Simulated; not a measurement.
# Lattice dynamics of TlCl (model cell, started as layered BN type)

How does TlCl (model cell, started as layered BN type) vibrate, and is this structure a minimum?

Main program and level: unnamed code; DFT PBEsol, scalar-relativistic, plane waves, PAW; PAW set soft_1.

The structure was built from a prototype and need not be the compound's stable phase.

### Step 1. The starting structure

Symmetry: P6_3/mmc, No. 194, hexagonal system. The conventional cell has a = 5.274 Å, b = 5.274 Å, c = 7.613 Å, α = 90.00°, β = 90.00°, γ = 120.00°. Nearest to Tl lie 3 Cl at 3.05 Å. Cl has 3 Tl at 3.05 Å nearest. Farther neighbours and most contacts between anions are not listed.

### Step 2. Bringing the structure to rest

Harmonic phonons are second derivatives at a point where the forces vanish, and they are wanted at zero stress, so atoms and cell are relaxed first.

Contents of input.yaml:

```yaml
crystal:
  lattice:
    - [5.27444, 0.0, 0.0]
    - [-2.63722, 4.5678, 0.0]
    - [0.0, 0.0, 7.613]
  atoms:
    - { symbol: Tl, position: [0.333333, 0.666667, 0.25] }
    - { symbol: Tl, position: [0.666667, 0.333333, 0.75] }
    - { symbol: Cl, position: [0.666667, 0.333333, 0.25] }
    - { symbol: Cl, position: [0.333333, 0.666667, 0.75] }
kpoints:
  mp_grid: { grid: [6, 6, 4] }
hamiltonian:
  xc: pbesol
  pseudopotentials: { kind: paw, paw: { folder: soft_1 }, xc_functional: pbe }
scf:
  occupations: { method: gaussian, width: 0.02 }
output:
  forces: true
  stress: true
  eigenvalues: true
relax:
  adjacent_minimum: "off"
  f_tol: 0.005
  max_steps: 80
  cell: { stress_tol: 0.05 }
```

The run is started by

```sh
dft run input.yaml --threads 4 --pin off --max-ram 10240MiB --backend cpu --events-out ev --progress --plain --runs-dir out
```

Numbers of over 12 decimals in the logs are rounded to 6 here.

What it wrote:

```text
Warning: the atoms were moved onto the symmetric positions of the space group found under crystal.symmetry.tolerance 1.0e-5 (fractional; no operation is sought that the atoms, as they stand in a round, miss by more than twice it, and no atom is moved by as much as it), and the run uses the moved positions. Before a round's move an operation carried an atom to 5.27e-6 Å from where it should land, the largest such dist [...]
Engine: dft, aarch64-unknown-linux-gnu
Pseudopotentials: kind: paw
Pseudopotential: Tl, paw, valence charge 13, recommended cutoff 420 eV (normal), soft_1/Tl.paw
Pseudopotential: Cl, paw, valence charge 7, recommended cutoff 420 eV (normal), soft_1/Cl.paw
Functional definition: PBEsol
  exchange = pbesol_x
  correlation = pbesol_c
Crystal: 4 atoms, lattice volume = 183.417 Å³
Basis set: ecut = 420 eV, 3607 PW (Γ), exchange–correlation on 72×72×108 points (8 copies of the dense FFT grid, shifted against one another)
Bands: 24, of which v1, the nominal top of the filled ones, is band 20 counted from 1 (19 counted from 0)
Symmetry: 24 space group operations
Space group: P63/mmc (ITA 194), of the structure as read, at distance tolerance 5.7e-5 Å
k-points: 21 of 144
Non-local potential: Tl, projectors of the file, l = 0: 2, l = 1: 2, l = 2: 2, l = 3: 1
Non-local potential: Cl, projectors of the file, l = 0: 2, l = 1: 2, l = 2: 1
PAW form: soft (Blöchl's): semilocal exchange-correlation on the pseudo side does not see the compensation charge
PAW frozen core: Tl, regenerated for the run's functional, and the local potential with it (the file was generated under x = pbe(κ = 0.804, μ = 0.219515), c = pbe(β = 0.066725))
PAW frozen core: Cl, regenerated for the run's functional, and the local potential with it (the file was generated under x = pbe(κ = 0.804, μ = 0.219515), c = pbe(β = 0.066725))
PAW one-centre angular grid: Tl, 590 points (default); XC on 64 Gauss nodes
PAW one-centre angular grid: Cl, 110 points (default); XC on 64 Gauss nodes
Initial density: superposition of atomic densities (chi_scale 0.1, normalization cell, long waves kept (reshape's long-wave potential 0.00 eV rms))
Initial wavefunctions: pseudopotential atomic-orbital guess
Functional: x = pbesol(κ = 0.804, μ = 0.123457), c = pbesol(β = 0.046)
SCF iter   1: F=—  HF=-24721.314885 eV  |F-HF|=—  |Δ(HF+E_count)|=         —  Δρ=3.26e-2  dr2=3.47e0  ethr=3.10e-3  ⟨swp⟩=6.6  Hψ=2494  notcnv=0
preconditioner: auto → Resta (q_TF=auto, 2.117 Å⁻¹)  ε∞=3.2  [insulator: Δε(μ)=2.566 eV  Ē_g=11.703 eV  σ=0.020 eV  W_gap=1.00  n_scr=22 (ndim 8)  ℏωp=17.3 eV  f_vac=0.174  D(μ)=0.00/eV (n_scr^D=0)  ε∞_Penn≈3.2]
SCF iter   2: F=—  HF=-24720.203145 eV  |F-HF|=—  |Δ(HF+E_count)|=    1.11e0  Δρ=8.07e-3  dr2=2.52e-1  ethr=3.10e-3  ⟨swp⟩=3.0  Hψ=1254  notcnv=0
SCF iter   3: F=—  HF=-24720.131247 eV  |F-HF|=—  |Δ(HF+E_count)|=   7.19e-2  Δρ=3.87e-3  dr2=5.48e-2  ethr=6.31e-4  ⟨swp⟩=4.0  Hψ=1128  notcnv=0
SCF iter   4: F=—  HF=-24720.129506 eV  |F-HF|=—  |Δ(HF+E_count)|=   1.74e-3  Δρ=8.42e-4  dr2=4.48e-3  ethr=1.37e-4  ⟨swp⟩=3.1  Hψ=972  notcnv=0
SCF iter   5: F=—  HF=-24720.133641 eV  |F-HF|=—  |Δ(HF+E_count)|=   4.14e-3  Δρ=3.62e-4  dr2=5.51e-4  ethr=1.12e-5  ⟨swp⟩=3.1  Hψ=1011  notcnv=0
SCF iter   6: F=—  HF=-24720.135724 eV  |F-HF|=—  |Δ(HF+E_count)|=   2.08e-3  Δρ=6.77e-5  dr2=1.40e-5  ethr=1.38e-6  ⟨swp⟩=2.3  Hψ=777  notcnv=0
SCF iter   7: F=—  HF=-24720.135925 eV  |F-HF|=—  |Δ(HF+E_count)|=   2.01e-4  Δρ=1.52e-5  dr2=7.50e-7  ethr=3.49e-8  ⟨swp⟩=2.7  Hψ=990  notcnv=0
SCF iter   8: F=-24720.135930 eV  HF=-24720.135930 eV  |F-HF|=8.47e-8  |Δ(HF+E_count)|=   4.95e-6  Δρ=3.12e-6  dr2=2.64e-8  ethr=2.50e-10  ⟨swp⟩=8.6  Hψ=2654  notcnv=0
SCF 1 converged in 8 iterations: F = -24720.135930 eV  dr2 = 2.64e-8
  greatest PAW one-centre occupation: 0.967 electrons in one spin orbital (limit 2), on the Tl atom at site 1 (counted from 0), in its partial waves of l = 2
relax step   1: F+E_penalty+E_count = -24720.13593012 eV  Δ(F+E_penalty+E_count) = +0.000e0 eV  max|allowed force component| = 2.961e-16 eV/Å  Δτ_max = 0.0000 Å  P = -1.006 GPa  Ω = 183.417 Å³  (8 SCF iters, dr2 threshold 1.00e-7 eV, accepted)
Crystal: 4 atoms, lattice volume = 173.355 Å³
Basis set: ecut = 420 eV, 3367 PW (Γ), exchange–correlation on 72×72×108 points (8 copies of the dense FFT grid, shifted against one another)
Initial density: handed on by an earlier stage of this run
Initial wavefunctions: those handed on with the density
iter 1 solved again at ethr=3.74e-5 eV; its pass at ethr=3.10e-3 eV (dr2=1.50e-2 eV) is discarded
SCF iter   1: F=—  HF=-24720.237410 eV  |F-HF|=—  |Δ(HF+E_count)|=         —  Δρ=1.95e-3  dr2=1.60e-2  ethr=3.74e-5  ⟨swp⟩=2.1  Hψ=3344  notcnv=0
preconditioner: auto → Resta (q_TF=auto, 2.137 Å⁻¹)  ε∞=3.5  [insulator: Δε(μ)=3.229 eV  Ē_g=11.309 eV  σ=0.020 eV  W_gap=1.00  n_scr=22 (ndim 8)  ℏωp=17.8 eV  f_vac=0.224  D(μ)=0.00/eV (n_scr^D=0)  ε∞_Penn≈3.5]
SCF iter   2: F=—  HF=-24720.232714 eV  |F-HF|=—  |Δ(HF+E_count)|=   4.70e-3  Δρ=8.14e-4  dr2=1.97e-3  ethr=3.74e-5  ⟨swp⟩=2.9  Hψ=782  notcnv=0
SCF iter   3: F=—  HF=-24720.232071 eV  |F-HF|=—  |Δ(HF+E_count)|=   6.42e-4  Δρ=3.24e-4  dr2=4.04e-4  ethr=4.93e-6  ⟨swp⟩=2.2  Hψ=629  notcnv=0
SCF iter   4: F=—  HF=-24720.232029 eV  |F-HF|=—  |Δ(HF+E_count)|=   4.26e-5  Δρ=1.21e-4  dr2=2.97e-5  ethr=1.01e-6  ⟨swp⟩=2.0  Hψ=888  notcnv=0
SCF iter   5: F=—  HF=-24720.232158 eV  |F-HF|=—  |Δ(HF+E_count)|=   1.29e-4  Δρ=3.92e-5  dr2=6.47e-6  ethr=7.42e-8  ⟨swp⟩=2.0  Hψ=789  notcnv=0
SCF iter   6: F=—  HF=-24720.232171 eV  |F-HF|=—  |Δ(HF+E_count)|=   1.35e-5  Δρ=2.01e-5  dr2=6.37e-7  ethr=1.62e-8  ⟨swp⟩=2.0  Hψ=875  notcnv=0
SCF iter   7: F=-24720.232172 eV  HF=-24720.232172 eV  |F-HF|=4.93e-8  |Δ(HF+E_count)|=   5.87e-7  Δρ=2.43e-6  dr2=1.39e-8  ethr=1.00e-9  ⟨swp⟩=6.7  Hψ=2330  notcnv=0
SCF 2 converged in 7 iterations: F = -24720.232172 eV  dr2 = 1.39e-8
relax step   2: F+E_penalty+E_count = -24720.23217190 eV  Δ(F+E_penalty+E_count) = -9.624e-2 eV  max|allowed force component| = 7.772e-16 eV/Å  Δτ_max = 0.0000 Å  P = -0.704 GPa  Ω = 173.355 Å³  energy of the carried Pulay correction = +3.028e-4 eV  (7 SCF iters, dr2 threshold 4.00e-7 eV, accepted)
Crystal: 4 atoms, lattice volume = 165.124 Å³
Basis set: ecut = 420 eV, 3221 PW (Γ), exchange–correlation on 72×72×108 points (8 copies of the dense FFT grid, shifted against one another)
iter 1 solved again at ethr=3.39e-5 eV; its pass at ethr=3.10e-3 eV (dr2=1.36e-2 eV) is discarded
SCF iter   1: F=—  HF=-24720.346086 eV  |F-HF|=—  |Δ(HF+E_count)|=         —  Δρ=1.95e-3  dr2=1.34e-2  ethr=3.39e-5  ⟨swp⟩=1.9  Hψ=3343  notcnv=0
preconditioner: auto → Resta (q_TF=auto, 2.154 Å⁻¹)  ε∞=3.6  [insulator: Δε(μ)=3.203 eV  Ē_g=11.415 eV  σ=0.020 eV  W_gap=1.00  n_scr=22 (ndim 8)  ℏωp=18.3 eV  f_vac=0.214  D(μ)=0.00/eV (n_scr^D=0)  ε∞_Penn≈3.6]
SCF iter   2: F=—  HF=-24720.342144 eV  |F-HF|=—  |Δ(HF+E_count)|=   3.94e-3  Δρ=8.51e-4  dr2=1.96e-3  ethr=3.35e-5  ⟨swp⟩=2.9  Hψ=752  notcnv=0
SCF iter   3: F=—  HF=-24720.341544 eV  |F-HF|=—  |Δ(HF+E_count)|=   6.01e-4  Δρ=3.18e-4  dr2=2.99e-4  ethr=4.90e-6  ⟨swp⟩=2.7  Hψ=853  notcnv=0
SCF iter   4: F=—  HF=-24720.341635 eV  |F-HF|=—  |Δ(HF+E_count)|=   9.14e-5  Δρ=5.46e-5  dr2=1.25e-5  ethr=7.48e-7  ⟨swp⟩=2.5  Hψ=854  notcnv=0
SCF iter   5: F=—  HF=-24720.341655 eV  |F-HF|=—  |Δ(HF+E_count)|=   2.03e-5  Δρ=1.50e-5  dr2=7.44e-7  ethr=3.13e-8  ⟨swp⟩=2.3  Hψ=765  notcnv=0
SCF iter   6: F=-24720.341658 eV  HF=-24720.341657 eV  |F-HF|=2.13e-7  |Δ(HF+E_count)|=   2.09e-6  Δρ=6.66e-6  dr2=9.29e-8  ethr=1.00e-9  ⟨swp⟩=7.0  Hψ=2459  notcnv=0
SCF 3 converged in 6 iterations: F = -24720.341658 eV  dr2 = 9.29e-8
relax step   3: F+E_penalty+E_count = -24720.34165759 eV  Δ(F+E_penalty+E_count) = -1.095e-1 eV  max|allowed force component| = 5.227e-16 eV/Å  Δτ_max = 0.0000 Å  P = -0.518 GPa  Ω = 165.124 Å³  energy of the carried Pulay correction = +5.642e-4 eV  (6 SCF iters, dr2 threshold 4.00e-7 eV, accepted)
[...]
relax step   4: F+E_penalty+E_count = -24720.43336022 eV  Δ(F+E_penalty+E_count) = -9.170e-2 eV  max|allowed force component| = 1.249e-16 eV/Å  Δτ_max = 0.0000 Å  P = -0.149 GPa  Ω = 157.805 Å³  energy of the carried Pulay correction = +8.075e-4 eV  (6 SCF iters, dr2 threshold 4.00e-7 eV, accepted)
[...]
relax step   5: F+E_penalty+E_count = -24720.45837976 eV  Δ(F+E_penalty+E_count) = -2.502e-2 eV  max|allowed force component| = 1.527e-16 eV/Å  Δτ_max = 0.0000 Å  P = +0.115 GPa  Ω = 155.128 Å³  energy of the carried Pulay correction = +8.997e-4 eV  (5 SCF iters, dr2 threshold 4.00e-7 eV, accepted)
[...]
relax step   6: F+E_penalty+E_count = -24720.45909991 eV  Δ(F+E_penalty+E_count) = -7.202e-4 eV  max|allowed force component| = 1.434e-16 eV/Å  Δτ_max = 0.0000 Å  P = +0.015 GPa  Ω = 156.079 Å³  energy of the carried Pulay correction = +8.673e-4 eV  (5 SCF iters, dr2 threshold 7.84e-8 eV, accepted)
Basis set: ecut = 420 eV, 3039 PW (Γ), exchange–correlation on 72×72×90 points (8 copies of the dense FFT grid, shifted against one another)
Initial wavefunctions: pseudopotential atomic-orbital guess (no wavefunctions were taken with the density)
iter 1 solved again at ethr=2.05e-7 eV; its pass at ethr=3.10e-3 eV (dr2=8.19e-5 eV) is discarded
SCF iter   1: F=—  HF=-24720.458787 eV  |F-HF|=—  |Δ(HF+E_count)|=         —  Δρ=5.02e-5  dr2=4.58e-7  ethr=2.05e-7  ⟨swp⟩=4.0  Hψ=4035  notcnv=0
preconditioner: auto → Resta (q_TF=auto, 2.174 Å⁻¹)  ε∞=3.6  [insulator: Δε(μ)=3.153 eV  Ē_g=11.564 eV  σ=0.020 eV  W_gap=1.00  n_scr=22 (ndim 8)  ℏωp=18.8 eV  f_vac=0.216  D(μ)=0.00/eV (n_scr^D=0)  ε∞_Penn≈3.6]
SCF iter   2: F=—  HF=-24720.458803 eV  |F-HF|=—  |Δ(HF+E_count)|=   1.66e-5  Δρ=2.59e-5  dr2=1.24e-7  ethr=1.14e-9  ⟨swp⟩=2.2  Hψ=871  notcnv=0
SCF iter   3: F=—  HF=-24720.458809 eV  |F-HF|=—  |Δ(HF+E_count)|=   5.58e-6  Δρ=2.01e-6  dr2=5.25e-9  ethr=3.10e-10  ⟨swp⟩=2.0  Hψ=924  notcnv=0
SCF iter   4: F=—  HF=-24720.458809 eV  |F-HF|=—  |Δ(HF+E_count)|=   1.21e-8  Δρ=5.87e-7  dr2=1.17e-9  ethr=1.31e-11  ⟨swp⟩=2.0  Hψ=878  notcnv=0
SCF iter   5: F=—  HF=-24720.458809 eV  |F-HF|=—  |Δ(HF+E_count)|=   5.11e-9  Δρ=3.62e-7  dr2=1.65e-10  ethr=2.92e-12  ⟨swp⟩=2.0  Hψ=878  notcnv=0
SCF iter   6: F=-24720.458809 eV  HF=-24720.458809 eV  |F-HF|=4.00e-11  |Δ(HF+E_count)|=  2.55e-11  Δρ=1.34e-7  dr2=1.88e-11  ethr=1.00e-12  ⟨swp⟩=5.0  Hψ=1955  notcnv=0
SCF 7 converged in 6 iterations: F = -24720.458809 eV  dr2 = 1.88e-11
relax step   7: F+E_penalty+E_count = -24720.45880910 eV  Δ(F+E_penalty+E_count) = +2.908e-4 eV  max|allowed force component| = 9.252e-17 eV/Å  Δτ_max = 0.0000 Å  P = +0.013 GPa  Ω = 156.079 Å³  stress off target by 2.19e-2 GPa  SCF on the basis re-selected at this cell (its energy is not comparable with the rows above)  (6 SCF iters)
basis re-selected at this cell: Δ(F+E_penalty+E_count) = +2.908e-4 eV, ΔP = -0.002 GPa vs the last step (what re-selecting the basis moved, of the pressure what is left beyond the Pulay correction that the steps carried, after the strain that the cell walked since its last selection, with what the two solves' SCF thresholds leave and, on support functions, any second-order correction that the steps lacked; it is no measure of the basis error at this ecutwfc). The dense FFT grid was sized anew with the basis: this SCF ran on 36×36×45 points, the steps before it on 36×36×54, so part of this shift can come from that change (see relax.cell in the input reference). [rest of the remark cut]
SCF converged after 6 iterations
Free energy (F): -24720.458809 eV
Harris-Foulkes:  -24720.458809 eV  (|F-HF|=4.00e-11)
Internal energy: -24720.458809 eV  (E = F + TS)
E sigma→0 (E₀):  -24720.458809 eV
Fermi energy:    3.904987 eV
--- Per-component energies (eV) ---
  E_band       = -192.181849
  E_kinetic    = 834.310423
  E_local      = -3021.927056  (includes V_loc(G=0)·N_el)
  E_nonlocal   = 699.450245
  E_hartree    = 1128.924715
  E_xc         = -582.752662
  E_vxc        = -479.246009  (∫ρ·V_xc dr)
  E_paw        = -21355.138799  (= ΣΔE_a)
  E_vpaw       = -482.619214  (= ΣTr[D̂ρ^β])
  E_aug_tail   = 0.000135  (compensation charges beyond the density's cutoff)
  E_ewald      = -2423.559340
  E_core_change = 0.233530  (= ΣΔE_core)
  E_smearing   = -0.000000  (= −TS)
  E_closure    = -0.000000  (closes the sum)
  Σ components = -24720.458809   (vs F -24720.458809, Δ=0.00e0)
--- Forces (eV/Å), atoms counted from 1 ---
  atom   1  Tl     0.00000000     0.00000000    -0.00000000
  atom   2  Tl    -0.00000000    -0.00000000     0.00000000
  atom   3  Cl     0.00000000    -0.00000000     0.00000000
  atom   4  Cl     0.00000000     0.00000000    -0.00000000
  max |Σ_I F_I| component: 9.25e-17 eV/Å
--- Stress (GPa, compression-positive) ---
        0.021863       0.000000       0.000000
        0.000000       0.021863       0.000000
        0.000000       0.000000      -0.005523
  P = ⅓ Tr σ = 0.0127 GPa (0.127 kbar)
--- Band table (eV; the first three rows and the last of 21) ---
  k-point 0: bands = [... 16 lower, 0.1006, 0.4750, 0.5518, 0.5518, 6.8545, 6.8545, 7.2629, 7.2629]
  k-point 1: bands = [... 16 lower, 0.4797, 0.4982, 0.4982, 1.0735, 6.7740, 6.7740, 7.0650, 7.0653]
  k-point 2: bands = [... 16 lower, 0.3489, 0.3489, 1.4982, 1.4982, 6.5006, 6.5006, 6.7929, 6.7929]
  k-point 20: bands = [... 16 lower, 0.7454, 0.7454, 2.3284, 2.3284, 5.5297, 5.5297, 7.0733, 7.0733]
--- Relaxed structure (6 steps of the walk, 6 accepted, 1 SCFs on fresh bases) ---
  F+E_penalty+E_count = -24720.45880910 eV   max|allowed force component| = 9.252e-17 eV/Å   (the final SCF, on the basis selected at the relaxed cell)
  cell:  # Å, volume = 156.0792 Å³
    - [5.345279, 0, 0.0]
    - [-2.672639, 4.629147, 0.0]
    - [0.0, 0.0, 6.307738]
  atoms:
    - { symbol: Tl, position: [0.333333, 0.666667, 0.250000] }
    - { symbol: Tl, position: [0.666667, 0.333333, 0.750000] }
    - { symbol: Cl, position: [0.666667, 0.333333, 0.250000] }
    - { symbol: Cl, position: [0.333333, 0.666667, 0.750000] }
```

Elapsed: 7.2 s, on 4 threads of Arm Neoverse V2, shared host; peak memory 0.57 GiB; 27 s of CPU time.

Step by step:

| step | energy less that of the first step (eV) | largest force component (eV/Å) | pressure (GPa) | volume (Å³) |
| --- | --- | --- | --- | --- |
| 1 | 0.0000 | 0.0000 | -1.01 | 183.42 |
| 2 | -0.0962 | 0.0000 | -0.70 | 173.36 |
| 3 | -0.2057 | 0.0000 | -0.52 | 165.12 |
| 4 | -0.2974 | 0.0000 | -0.15 | 157.80 |
| 5 | -0.3224 | 0.0000 | 0.12 | 155.13 |
| 6 | -0.3232 | 0.0000 | 0.01 | 156.08 |
| 7* | -0.3229 | 0.0000 | 0.01 | 156.08 |

Relaxation steps marked * repeat the geometry before them on a plane-wave basis chosen anew for their cell, so energy and pressure can jump there.

The run keeps the 24 symmetry operations that it works with, so distortions that break them were not tested.

| cell as run | before | after | change |
| --- | --- | --- | --- |
| a (Å) | 5.274 | 5.345 | +1.3 % |
| b (Å) | 5.274 | 5.345 | +1.3 % |
| c (Å) | 7.613 | 6.308 | -17.1 % |
| volume (Å³/atom) | 45.85 | 39.02 | -14.9 % |

Numbers from this step:

* pressure: 0.01273 GPa
* gap on the k-mesh: 3.153 eV
* volume per atom: 39.02 Å³
* direct gap on mesh: 3.201 eV

In this step the volume went from 45.85 to 39.02 Å³/atom.

### Step 3. Bringing the structure to rest

The relaxation is repeated from its end on the same settings, as a check that it has come to rest.

input.yaml, the sections that differ from step 2:

```yaml
crystal:
  lattice:
    - [5.3452785909, 0.0, 0.0]
    - [-2.6726392955, 4.62914705, 0.0]
    - [0.0, 0.0, 6.3077375074]
  atoms:
    - { symbol: Tl, position: [0.3333333333, 0.6666666667, 0.25] }
    - { symbol: Tl, position: [0.6666666667, 0.3333333333, 0.75] }
    - { symbol: Cl, position: [0.6666666667, 0.3333333333, 0.25] }
    - { symbol: Cl, position: [0.3333333333, 0.6666666667, 0.75] }
output:
  forces: true
  stress: true
  eigenvalues: true
  write_density: true
  write_potential: true
  elf: true
  volumetric_format: npy
# kpoints, hamiltonian, scf, relax: as in step 2
```

What it wrote:

```text
[...]
Crystal: 4 atoms, lattice volume = 156.079 Å³
Basis set: ecut = 420 eV, 3039 PW (Γ), exchange–correlation on 72×72×90 points (8 copies of the dense FFT grid, shifted against one another)
Bands: 24, of which v1, the nominal top of the filled ones, is band 20 counted from 1 (19 counted from 0)
Symmetry: 24 space group operations
[...]
k-points: 21 of 144
[...]
--- Relaxed structure (1 steps of the walk, 1 accepted, 1 SCFs on fresh bases) ---
[...]
cell:  # Å, volume = 156.0792 Å³
    - [5.345279, 2.886747188419844e-11, 0.0]
    - [-2.672639, 4.629147, 0.0]
    - [0.0, 0.0, 6.3077375074]
  atoms:
    - { symbol: Tl, position: [0.333333, 0.666667, 0.250000] }
    - { symbol: Tl, position: [0.666667, 0.333333, 0.75] }
    - { symbol: Cl, position: [0.666667, 0.333333, 0.250000] }
    - { symbol: Cl, position: [0.333333, 0.666667, 0.75] }
[key lines of the parts left out:]
SCF converged after 4 iterations
Free energy (F): -24720.458809 eV
Fermi energy:    3.904986 eV
P = ⅓ Tr σ = 0.0127 GPa (0.127 kbar)
```

The job ended after 2.5 s (4 threads; peak memory 0.54 GiB).

Little changed from the start: no atom moved by 0.005 Å and no cell edge by 0.1 %.

In this step the volume went from 39.02 to 39.02 Å³/atom.

### Step 4. Relaxing to small forces for the phonons, k-mesh 6×6×4

Phonons need a cell at rest on their own settings, so the relaxation is repeated with tight tolerances on forces and stress, using the mesh and the filling of the phonon run that follows.

input.yaml, the sections that differ from step 3:

```yaml
scf:
  occupations: { method: fixed }
output:
  forces: true
  stress: true
  eigenvalues: true
relax:
  adjacent_minimum: "off"
  f_tol: 0.001
  max_steps: 60
  cell: { stress_tol: 0.01 }
# crystal, kpoints, hamiltonian: as in step 3
```

What it wrote:

```text
[...]
Crystal: 4 atoms, lattice volume = 156.079 Å³
Basis set: ecut = 420 eV, 3039 PW (Γ), exchange–correlation on 72×72×90 points (8 copies of the dense FFT grid, shifted against one another)
Bands: 24, of which v1, the nominal top of the filled ones, is band 20 counted from 1 (19 counted from 0)
Symmetry: 24 space group operations
[...]
k-points: 21 of 144
[...]
--- Relaxed structure (3 steps of the walk, 3 accepted, 1 SCFs on fresh bases) ---
[...]
cell:  # Å, volume = 156.2086 Å³
    - [5.348387, 2.8884259132085264e-11, 0.0]
    - [-2.674193, 4.631839, 0.0]
    - [0.0, 0.0, 6.305634]
  atoms:
    - { symbol: Tl, position: [0.333333, 0.666667, 0.25] }
    - { symbol: Tl, position: [0.666667, 0.333333, 0.750000] }
    - { symbol: Cl, position: [0.666667, 0.333333, 0.25] }
    - { symbol: Cl, position: [0.333333, 0.666667, 0.750000] }
[key lines of the parts left out:]
SCF converged after 8 iterations
Free energy (F): -24720.458820 eV
Fermi energy:    2.320446 eV
P = ⅓ Tr σ = 0.0000 GPa (0.000 kbar)
```

Elapsed: 4 s, on 4 threads; peak memory 0.52 GiB.

Little changed from the start: no atom moved by 0.005 Å and no cell edge by 0.1 %.

Numbers from this step:

```
pressure           : 3.99e-7 GPa
gap on the k-mesh  : 3.154 eV
volume per atom    : 39.05 Å³
direct gap on mesh : 3.202 eV
```

The forces vanish by symmetry and the pressure is 0.000 GPa, within the tolerances set. The cell now holds 39.05 Å³/atom.

(Continued in part 2 of 3.)

[Logs are printed without paths, hosts, clocks, repeated set-up lines and the standing remarks that a program may print on its own settings, such as how far it seeks lower states.]

[Hosts, paths, dates, database ids (printed as entryN), source tags and the programs' standing remarks are cut or masked in the printed files.]
